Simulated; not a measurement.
# The 1T-SnSSe bilayer (AA) between two gates, part 2 of 3

How do the bands of the 1T-SnSSe bilayer (AA) follow a displacement field between two gates?

Plane-wave DFT, PBE-D3(BJ), built-in PAW (the session's first sound run).

So far. Step 2 (Relaxation): The lattice constant a goes from 3.785 to 3.750 Å.

## Step 3: Gated layer, displacement field 0, start network

The slab is cut off from its images along the normal. Two sheets of opposite charge stand for the gates, so the stack stays neutral in a displacement field; barriers ahead of the sheets keep electrons from leaking to them. The uncharged case sets the zero.

The cell differs from the one that the last finished run ended in (c 45.246 → 46.088 Å).

input.yaml reads:

```yaml
crystal:
  lattice:
    - [3.74966472, 0.0, 0.0]
    - [-1.87483236, 3.2473049032, 0.0]
    - [0.0, 0.0, 46.0877022056]
  atoms:
    - { symbol: Se, position: [0.6666666667, 0.3333333333, 0.4024934877] }
    - { symbol: Sn, position: [0.0, 0.0, 0.4376013549] }
    - { symbol: S, position: [0.3333333333, 0.6666666667, 0.4693147484] }
    - { symbol: Se, position: [0.6666666667, 0.3333333333, 0.530722268] }
    - { symbol: Sn, position: [0.0, 0.0, 0.5657978093] }
    - { symbol: S, position: [0.3333333333, 0.6666666667, 0.5975065123] }
  periodic: [true, true, false]
  symmetry: { detect: true }
kpoints:
  mp_grid: { grid: [24, 24, 1] }
  band_path:
    path: [[0, 0, 0], [0.5, 0, 0], [0.33333333, 0.33333333, 0], [0, 0, 0]]
    npoints: 16
hamiltonian:
  xc: pbe
  dispersion: d3bj
scf:
  occupations: { method: fermi_dirac, width: 0.02585 }
  convergence: { dr2_threshold: 1.0e-10 }
output:
  forces: true
  eigenvalues: true
  dos: { projected: true, e_range: [-3, 3], de: 0.01 }
  write_potential: true
  write_density: true
  volumetric_format: npy
  elf: true
external_charges:
  - { charge: 0, barrier: 10, axis: 3, height: 31.038, sigma: 0.25 }
  - { charge: 0, barrier: 10, axis: 3, height: 15.05, sigma: 0.25 }
```

Started as:

```console
$ dft run input.yaml --threads 4 --pin off --max-ram 8192MiB --backend cpu --events-out ev --progress --plain --runs-dir out
```

Numbers of over 12 decimals in the logs are rounded to 6 here.

The log of the run:

```text
[...]
Crystal: 6 atoms, lattice volume = 561.178 Å³
Basis set: ecut = 420 eV, 11039 PW (Γ), exchange–correlation on 54×54×640 points (8 copies of the dense FFT grid, shifted against one another)
Bands: 44, of which v1, the nominal top of the filled ones, is band 36 counted from 1 (35 counted from 0)
Symmetry: 6 space group operations
[...]
k-points: 61 of 576 (time reversal used)
[...]
SCF iter   1: F=—  HF=-24794.473801 eV  |F-HF|=—  |Δ(HF+E_count)|=         —  Δρ=1.22e-3  dr2=6.82e-2  ethr=1.77e-3  ⟨swp⟩=18.5  Hψ=20952  notcnv=0  defer=19
[...]
SCF iter  13: F=-24794.467176 eV  HF=-24794.467176 eV  |F-HF|=2.91e-10  |Δ(HF+E_count)|=  3.49e-10  Δρ=6.61e-8  dr2=6.80e-11  ethr=1.00e-12  ⟨swp⟩=21.3  Hψ=22317  notcnv=0
SCF 1 converged in 13 iterations: F = -24794.467176 eV  dr2 = 6.80e-11
[...]
NSCF: frozen V_eff on 49 k-points
WARN: The output density's exchange-correlation potential varies sharply where the density is thin. Do not read a vacuum level from v_tot or v_xc, or from such a field of the output density. On a cell that repeats whose density bears no net charge and no dipole along the vacuum's axis use v_es (v_loc + v_h of the components); under efield.dipole_correction with no amplitude use v_es + v_field, which holds any externa [...]
SCF converged after 13 iterations
Free energy (F): -24794.467176 eV
[...]
Internal energy: -24794.467176 eV  (E = F + TS)
E sigma→0 (E₀):  -24794.467176 eV
Fermi energy:    -5.666125 eV
[...]
--- Forces (eV/Å), atoms and charges each counted from 1 ---
  atom   1  Se     0.00000000    -0.00000000     0.00720923
  atom   2  Sn    -0.00000000     0.00000000     0.00064753
  atom   3  S      0.00000000     0.00000000    -0.00188601
  atom   4  Se     0.00000000    -0.00000000     0.00191588
  atom   5  Sn     0.00000000    -0.00000000    -0.00100251
  atom   6  S      0.00000000     0.00000000    -0.00445404
  external charge   1     0.00000000     0.00000000     0.00466207
  external charge   2     0.00000000     0.00000000    -0.00709019
  max |Σ_I F_I| component, the external charges' with the atoms': 1.96e-6 eV/Å
--- Band table (eV; the first three rows and the last of 61) ---
  k-point 0: bands = [... 32 lower, -6.2471, -6.2471, -6.0866, -6.0866, -4.6565, -3.8677, -2.9372, -2.6802, ... 4 higher]
  k-point 1: bands = [... 32 lower, -6.3797, -6.2517, -6.1976, -6.0865, -4.5230, -3.8202, -2.8084, -2.5638, ... 4 higher]
  k-point 2: bands = [... 32 lower, -6.6644, -6.4246, -6.2687, -6.0904, -4.2358, -3.7321, -2.5094, -2.2867, ... 4 higher]
  k-point 60: bands = [... 32 lower, -7.5591, -7.3959, -6.8346, -6.7083, -4.5155, -3.8505, -1.1111, -1.0061, ... 4 higher]
```

Run time: 2.4 min. Hardware: 4 threads of Intel Xeon at 2.50GHz (Skylake/Cascade Lake), shared host; peak memory 1.8 GiB; 8.8 min of CPU time.

Reading the cycles: dr2 is the Hartree energy of the density residual (eV), the measure of convergence; HF is the Harris–Foulkes estimate of the energy, which meets the free energy F at convergence.

Numbers from this step:

| Quantity | Value |
| --- | --- |
| gap along the path | 0.8054 eV |
| smallest direct gap along the path | 1.181 eV |
| gap, the smaller of path and mesh | 0.8054 eV |
| potential beyond the upper barrier and gate, less the barrier, from the Fermi level | 5.932 eV |

Running mean over a fixed 2.7 Å (it still follows the layers) of the planar mean; beyond a gate it holds the 10 eV model barrier. Electron's electrostatic potential energy less the Fermi level against z:

```csv
z (Å),electron's electrostatic potential energy less the Fermi level (eV)
4,15.4
5,15.4
6,15.4
7,15.4
8,15.4
9,15.4
10,15.4
11,15.4
12,15.4
13,15.4
14,14.2
15,10.6
16,6.80
17,3.46
18,0.228
19,-2.49
20,-3.77
21,-3.49
22,-1.09
23,0.815
24,-0.0990
25,-2.48
26,-3.66
27,-3.06
28,-0.325
29,3.66
30,7.04
31,10.8
32,14.4
33,15.9
34,15.9
35,15.9
36,15.9
37,15.9
38,15.9
39,15.9
40,15.9
41,15.9
42,15.9
```

The density of states has structure finer than the step of the table below, so its rows give means over 0.2 eV, whole bins alone (the curve runs from -3 to 2.38 eV). Peaks (eV: height): -2.62: 11.2, -1.95: 5.64, -1.56: 13.6, -1.23: 13.3, -1.05: 14.4, -1.00: 15.3, -0.67: 7.26.

Density of states against energy, zero at the Fermi level of the run, which the smearing sets inside the gap; means over each step:

energy (eV), density of states (states/eV a cell) and a bar:
```
     -2.8        4.5 ##############
     -2.6        5.2 ################
     -2.4        3.1 ##########
     -2.2        3.1 ##########
     -2.0        4.2 #############
     -1.8        3.5 ###########
     -1.6        9.1 ############################
     -1.4        2.8 #########
     -1.2        7.3 ######################
     -1.0        9.8 ##############################
     -0.8        5.6 #################
     -0.6        3.6 ###########
     -0.4        0.7 ##
     -0.2        0.0 
      0.0        0.0 
      0.2        0.0 
      0.4        0.3 #
      0.6        0.8 ##
      0.8        1.6 #####
      1.0        2.0 ######
      1.2        3.6 ###########
      1.4        2.9 #########
      1.6        3.3 ##########
      1.8        3.4 ###########
      2.0        1.9 ######
      2.2        0.0
```

Projected DOS per atom over height of the atomic layer and energy from the Fermi level. Layers: Se Sn S Se Sn S from below.

Ten even steps from '0' (0.00 states/eV) to '9' (3.01 states/eV), each cell a mean:
```
000000
000111
111222
111111
221111
111011
010000
000000
000000
000000
000000
000200
401502
503906
605705
302102
806305
303103
202102
102102
212214
112223
```
Columns: height of the atomic layer (Å) from 18.6 to 27.5 (not evenly spaced); rows upwards: energy from the Fermi level (eV) from -2.98 to 2.37.

The electronic bands at the labelled points (eV, zero at the Fermi level of the run, which the smearing sets inside the gap):

```csv
point,band 33,band 34,band 35,band 36,band 37,band 38,band 39,band 40
Γ,-0.58,-0.58,-0.42,-0.42,1.01,1.80,2.73,2.99
halfway,-1.69,-0.91,-0.83,-0.57,1.27,1.71,3.67,4.09
M,-1.56,-1.22,-1.10,-0.80,0.39,0.70,3.58,3.87
halfway,-1.72,-1.61,-1.23,-1.01,1.12,1.34,4.46,4.67
K,-1.89,-1.73,-1.17,-1.04,1.15,1.82,4.55,4.66
halfway,-1.66,-1.55,-1.08,-0.72,1.69,1.88,4.33,4.53
Γ,-0.58,-0.58,-0.42,-0.42,1.01,1.80,2.73,2.99
```

ELF in the ca plane at fractional y = 0.000, with atoms of Sn within 0.2 Å of it. It is the smooth field of the valence electrons, not physical close to the nuclei.

Ten even steps from '0' (0.00) to '9' (0.73), each cell a mean:
```
00000000000000000000233100232100000013310023
00000000000000000112343322333210001234332233
00000000000000012456765333456641014677533335
00000000000000024799986423589972037998742357
00000000000000136899987312589983038999732258
00000000000000135899987422589983038999742258
00000000000000013578876433478752026888643347
00000000000000001234554333344420012455433334
00000000000000000001233201332100000123321123
00000000000000000000133000232100000013310013
```
Columns run along c (16.0 Å, from fractional 0.25 to 0.59 of the cell), rows up along a (3.7 Å). Atoms in or near the plane, at fractional coordinates: Sn at (0.44, 0.00), Sn at (0.57, 0.00).

Valence density in the ca plane at fractional y = 0.000, with atoms of Sn within 0.2 Å of it. It is the smooth field of the valence electrons, not physical close to the nuclei.

Ten steps, logarithmic in the rise over the least value, from '0' (0 e/Å³) to '9' (14 e/Å³), each cell a mean:
```
00000000000000001247985210000000113799631000
00000000000000011235653210000000112466421100
00000000000000111222322211100011122233221110
00000000000001122221112222100012222111122210
00000000000001122221111222110112222111122211
00000000000001122221111222110112222111122211
00000000000000112222222221100011222222222110
00000000000000011223443211000001112344321100
00000000000000001246874210000000113677531000
00000000000000001258996310000000114799731000
```
Columns run along c (16.0 Å, from fractional 0.28 to 0.63 of the cell), rows up along a (3.7 Å). Atoms in or near the plane, at fractional coordinates: Sn at (0.44, 0.00), Sn at (0.57, 0.00).

Electrostatic potential energy in the ca plane at fractional y = 0.000, with atoms of Sn within 0.2 Å of it. With pseudopotentials it is smooth inside the atoms' cores, unlike the true potential.

Ten even steps from '0' (-23 eV) to '9' (10 eV), each cell a mean:
```
99999987666666665306980156666666540399204566
99999987666666665410200356666666652011025666
99999987666666655542123556666666554311345666
99999987666666554555455555666665455555555566
99999987666666544455555545566654445555554556
99999987666666544555555555666655445555555556
99999987666666655544334555666665555433455566
99999987666666665420001456666666553100135666
99999987666666665302750256666666641166014666
99999987666666665208991146666666540599504566
```
Columns run along c (16.0 Å, from fractional 0.28 to 0.63 of the cell; values clipped at the 3rd and 97th percentile), rows up along a (3.7 Å). Atoms in or near the plane, at fractional coordinates: Sn at (0.44, 0.00), Sn at (0.57, 0.00).

The gap, the smaller of path and mesh, is 0.805 eV.

## Step 4: Gated layer, displacement field 0.905 V/nm

input.yaml, as its differences from that of step 3:

```diff
@@ -28,3 +28,2 @@
   eigenvalues: true
-  dos: { projected: true, e_range: [-3, 3], de: 0.01 }
   write_potential: true
@@ -32,5 +31,6 @@
   volumetric_format: npy
-  elf: true
 external_charges:
   - { charge: 0, barrier: 10, axis: 3, height: 31.038, sigma: 0.25 }
+  - { charge: -0.006088, axis: 3, height: 32.538, sigma: 0.5 }
   - { charge: 0, barrier: 10, axis: 3, height: 15.05, sigma: 0.25 }
+  - { charge: 0.006088, axis: 3, height: 13.55, sigma: 0.5 }
```

The log of the run:

```text
[...]
Crystal: 6 atoms, lattice volume = 561.178 Å³
Basis set: ecut = 420 eV, 11039 PW (Γ), exchange–correlation on 54×54×640 points (8 copies of the dense FFT grid, shifted against one another)
Bands: 44, of which v1, the nominal top of the filled ones, is band 36 counted from 1 (35 counted from 0)
Symmetry: 6 space group operations
[...]
k-points: 61 of 576 (time reversal used)
[...]
SCF iter   1: F=—  HF=-24795.240815 eV  |F-HF|=—  |Δ(HF+E_count)|=         —  Δρ=1.88e-2  dr2=2.94e0  ethr=3.10e-3  ⟨swp⟩=17.4  Hψ=19810  notcnv=0  defer=1
[...]
SCF iter  18: F=-24794.461693 eV  HF=-24794.461693 eV  |F-HF|=5.46e-11  |Δ(HF+E_count)|=  1.82e-10  Δρ=5.32e-8  dr2=1.21e-11  ethr=1.00e-12  ⟨swp⟩=24.5  Hψ=21650  notcnv=0
SCF 1 converged in 18 iterations: F = -24794.461693 eV  dr2 = 1.21e-11
[...]
SCF converged after 18 iterations
Free energy (F): -24794.461693 eV
[...]
Internal energy: -24794.461693 eV  (E = F + TS)
E sigma→0 (E₀):  -24794.461693 eV
Entropy (-TS):   -0.000000 eV (-0.000 meV/atom)
Fermi energy:    -5.670990 eV
[...]
--- Forces (eV/Å), atoms and charges each counted from 1 ---
  atom   1  Se     0.00000000    -0.00000000    -0.00504488
  atom   2  Sn     0.00000000     0.00000000     0.02483041
  atom   3  S      0.00000000     0.00000000    -0.01248424
  atom   4  Se     0.00000000    -0.00000000    -0.01015853
  atom   5  Sn     0.00000000    -0.00000000     0.02524818
  atom   6  S      0.00000000     0.00000000    -0.01929298
  external charge   1     0.00000000     0.00000000     0.00439978
  external charge   2     0.00000000     0.00000000    -0.00027551
  external charge   3     0.00000000     0.00000000    -0.00749673
  external charge   4     0.00000000     0.00000000     0.00027522
  max |Σ_I F_I| component, the external charges' with the atoms': 7.23e-7 eV/Å
--- Band table (eV; the first three rows and the last of 61) ---
  k-point 0: bands = [... 32 lower, -6.2878, -6.2878, -6.0709, -6.0709, -4.6743, -3.8622, -2.9757, -2.6599, ... 4 higher]
  k-point 1: bands = [... 32 lower, -6.4192, -6.2919, -6.1833, -6.0707, -4.5414, -3.8140, -2.8469, -2.5433, ... 4 higher]
  k-point 2: bands = [... 32 lower, -6.6861, -6.4163, -6.3076, -6.0747, -4.2575, -3.7231, -2.5473, -2.2663, ... 4 higher]
  k-point 60: bands = [... 32 lower, -7.5739, -7.4156, -6.8257, -6.7115, -4.5334, -3.8472, -1.1346, -1.0162, ... 4 higher]
```

It took 2.6 min on 4 threads; peak memory 1.6 GiB.

This step gave:

```
gap along the path                                                                  : 0.7642 eV
smallest direct gap along the path                                                  : 1.145 eV
gap, the smaller of path and mesh                                                   : 0.7642 eV
potential beyond the upper barrier and gate, less the barrier, from the Fermi level : 6.331 eV
```

Electronic bands along the path, in eV, zero at the Fermi level of the run, which the smearing sets inside the gap:

```csv
point,band 33,band 34,band 35,band 36,band 37,band 38,band 39,band 40
Γ,-0.62,-0.62,-0.40,-0.40,1.00,1.81,2.70,3.01
halfway,-1.70,-0.90,-0.85,-0.55,1.25,1.72,3.65,4.11
M,-1.58,-1.21,-1.12,-0.78,0.36,0.71,3.55,3.89
halfway,-1.74,-1.62,-1.22,-1.01,1.09,1.37,4.44,4.67
K,-1.90,-1.74,-1.15,-1.04,1.14,1.82,4.54,4.65
halfway,-1.69,-1.55,-1.06,-0.71,1.66,1.91,4.31,4.52
Γ,-0.62,-0.62,-0.40,-0.40,1.00,1.81,2.70,3.01
```

The gap, the smaller of path and mesh, is 0.764 eV.

## Step 5: Gated layer, displacement field 1.81 V/nm

input.yaml, as its differences from that of step 4:

```diff
@@ -33,4 +33,4 @@
   - { charge: 0, barrier: 10, axis: 3, height: 31.038, sigma: 0.25 }
-  - { charge: -0.006088, axis: 3, height: 32.538, sigma: 0.5 }
+  - { charge: -0.012176, axis: 3, height: 32.538, sigma: 0.5 }
   - { charge: 0, barrier: 10, axis: 3, height: 15.05, sigma: 0.25 }
-  - { charge: 0.006088, axis: 3, height: 13.55, sigma: 0.5 }
+  - { charge: 0.012176, axis: 3, height: 13.55, sigma: 0.5 }
```

The log of the run:

```text
[...]
Crystal: 6 atoms, lattice volume = 561.178 Å³
Basis set: ecut = 420 eV, 11039 PW (Γ), exchange–correlation on 54×54×640 points (8 copies of the dense FFT grid, shifted against one another)
Bands: 44, of which v1, the nominal top of the filled ones, is band 36 counted from 1 (35 counted from 0)
Symmetry: 6 space group operations
[...]
k-points: 61 of 576 (time reversal used)
[...]
--- Band table (eV; the first three rows and the last of 61) ---
  k-point 0: bands = [... 32 lower, -6.3295, -6.3295, -6.0558, -6.0558, -4.6948, -3.8559, -3.0145, -2.6407, ... 4 higher]
  k-point 1: bands = [... 32 lower, -6.4596, -6.3332, -6.1694, -6.0554, -4.5626, -3.8069, -2.8859, -2.5239, ... 4 higher]
  k-point 2: bands = [... 32 lower, -6.7005, -6.4079, -6.3479, -6.0591, -4.2823, -3.7127, -2.5859, -2.2469, ... 4 higher]
  k-point 60: bands = [... 32 lower, -7.5914, -7.4385, -6.8156, -6.7133, -4.5543, -3.8426, -1.1609, -1.0296, ... 4 higher]
[key lines of the parts left out:]
SCF converged after 15 iterations
Free energy (F): -24794.451726 eV
Fermi energy:    -5.677340 eV
```

Elapsed: 2.4 min, on 4 threads; peak memory 1.6 GiB.

Electronic bands along the path, in eV, zero at the Fermi level of the run, which the smearing sets inside the gap:

```csv
point,band 33,band 34,band 35,band 36,band 37,band 38,band 39,band 40
Γ,-0.65,-0.65,-0.38,-0.38,0.98,1.82,2.66,3.04
halfway,-1.70,-0.90,-0.88,-0.53,1.24,1.74,3.62,4.13
M,-1.60,-1.19,-1.15,-0.76,0.34,0.73,3.53,3.91
halfway,-1.76,-1.64,-1.21,-0.99,1.06,1.39,4.42,4.66
K,-1.91,-1.76,-1.14,-1.04,1.12,1.83,4.52,4.65
halfway,-1.72,-1.56,-1.05,-0.71,1.63,1.94,4.28,4.50
Γ,-0.65,-0.65,-0.38,-0.38,0.98,1.82,2.66,3.04
```

The gap, the smaller of path and mesh, is 0.721 eV.

## Step 6: Gated layer, displacement field 2.71 V/nm

input.yaml, as its differences from that of step 5:

```diff
@@ -33,4 +33,4 @@
   - { charge: 0, barrier: 10, axis: 3, height: 31.038, sigma: 0.25 }
-  - { charge: -0.012176, axis: 3, height: 32.538, sigma: 0.5 }
+  - { charge: -0.018264, axis: 3, height: 32.538, sigma: 0.5 }
   - { charge: 0, barrier: 10, axis: 3, height: 15.05, sigma: 0.25 }
-  - { charge: 0.012176, axis: 3, height: 13.55, sigma: 0.5 }
+  - { charge: 0.018264, axis: 3, height: 13.55, sigma: 0.5 }
```

The log of the run:

```text
[...]
Crystal: 6 atoms, lattice volume = 561.178 Å³
Basis set: ecut = 420 eV, 11039 PW (Γ), exchange–correlation on 54×54×640 points (8 copies of the dense FFT grid, shifted against one another)
Bands: 44, of which v1, the nominal top of the filled ones, is band 36 counted from 1 (35 counted from 0)
Symmetry: 6 space group operations
[...]
k-points: 61 of 576 (time reversal used)
[...]
--- Band table (eV; the first three rows and the last of 61) ---
  k-point 0: bands = [... 32 lower, -6.3719, -6.3719, -6.0416, -6.0416, -4.7176, -3.8491, -3.0536, -2.6227, ... 4 higher]
  k-point 1: bands = [... 32 lower, -6.5005, -6.3752, -6.1562, -6.0409, -4.5863, -3.7991, -2.9252, -2.5057, ... 4 higher]
  k-point 2: bands = [... 32 lower, -6.7076, -6.3998, -6.3890, -6.0443, -4.3097, -3.7015, -2.6250, -2.2287, ... 4 higher]
  k-point 60: bands = [... 32 lower, -7.6114, -7.4641, -6.8049, -6.7138, -4.5779, -3.8370, -1.1895, -1.0462, ... 4 higher]
[key lines of the parts left out:]
SCF converged after 15 iterations
Free energy (F): -24794.437281 eV
Fermi energy:    -5.685058 eV
```

Run time: 2.3 min. Hardware: 4 threads; peak memory 1.6 GiB.

The gap, the smaller of path and mesh, is 0.676 eV.

## Step 7: Gated layer, displacement field 3.62 V/nm

input.yaml, as its differences from that of step 6:

```diff
@@ -28,2 +28,3 @@
   eigenvalues: true
+  dos: { projected: true, e_range: [-3, 3], de: 0.01 }
   write_potential: true
@@ -31,6 +32,7 @@
   volumetric_format: npy
+  elf: true
 external_charges:
   - { charge: 0, barrier: 10, axis: 3, height: 31.038, sigma: 0.25 }
-  - { charge: -0.018264, axis: 3, height: 32.538, sigma: 0.5 }
+  - { charge: -0.024353, axis: 3, height: 32.538, sigma: 0.5 }
   - { charge: 0, barrier: 10, axis: 3, height: 15.05, sigma: 0.25 }
-  - { charge: 0.018264, axis: 3, height: 13.55, sigma: 0.5 }
+  - { charge: 0.024353, axis: 3, height: 13.55, sigma: 0.5 }
```

The log of the run:

```text
[...]
Crystal: 6 atoms, lattice volume = 561.178 Å³
Basis set: ecut = 420 eV, 11039 PW (Γ), exchange–correlation on 54×54×640 points (8 copies of the dense FFT grid, shifted against one another)
Bands: 44, of which v1, the nominal top of the filled ones, is band 36 counted from 1 (35 counted from 0)
Symmetry: 6 space group operations
[...]
k-points: 61 of 576 (time reversal used)
[...]
--- Band table (eV; the first three rows and the last of 61) ---
  k-point 0: bands = [... 32 lower, -6.4146, -6.4146, -6.0286, -6.0286, -4.7425, -3.8421, -3.0929, -2.6059, ... 4 higher]
  k-point 1: bands = [... 32 lower, -6.5414, -6.4177, -6.1440, -6.0277, -4.6122, -3.7910, -2.9649, -2.4888, ... 4 higher]
  k-point 2: bands = [... 32 lower, -6.7096, -6.4306, -6.3920, -6.0306, -4.3394, -3.6900, -2.6645, -2.2120, ... 4 higher]
  k-point 60: bands = [... 32 lower, -7.6334, -7.4922, -6.7936, -6.7134, -4.6039, -3.8308, -1.2204, -1.0657, ... 4 higher]
[key lines of the parts left out:]
SCF converged after 15 iterations
Free energy (F): -24794.418363 eV
Fermi energy:    -5.693998 eV
```

Elapsed: 2 min, on 4 threads; peak memory 1.8 GiB.

Running mean over a fixed 2.7 Å (it still follows the layers) of the planar mean; beyond a gate it holds the 10 eV model barrier. Electron's electrostatic potential energy less the Fermi level against z:

```csv
z (Å),electron's electrostatic potential energy less the Fermi level (eV)
4,13.9
5,13.9
6,13.9
7,13.9
8,13.9
9,13.9
10,13.9
11,13.9
12,13.9
13,13.9
14,12.9
15,9.56
16,6.13
17,3.07
18,0.0188
19,-2.63
20,-3.89
21,-3.59
22,-1.15
23,0.813
24,-0.0419
25,-2.39
26,-3.55
27,-2.92
28,-0.112
29,4.06
30,7.73
31,11.8
32,15.8
33,17.5
34,17.5
35,17.5
36,17.5
37,17.5
38,17.5
39,17.5
40,17.5
41,17.5
42,17.5
```

The gap, the smaller of path and mesh, is 0.632 eV.

(Continued in part 3 of 3.)

[Logs are printed without paths, hosts, clocks, repeated set-up lines and the standing remarks that a program may print on its own settings, such as how far it seeks lower states.]

[Hosts, paths, dates, database ids (printed as entryN), source tags and the programs' standing remarks are cut or masked in the printed files.]

[Maps of the electrostatic potential energy from the program leave out the sawtooth potential of an applied field or a dipole correction, so their vacuum need not be flat; planar profiles and work functions include it.]
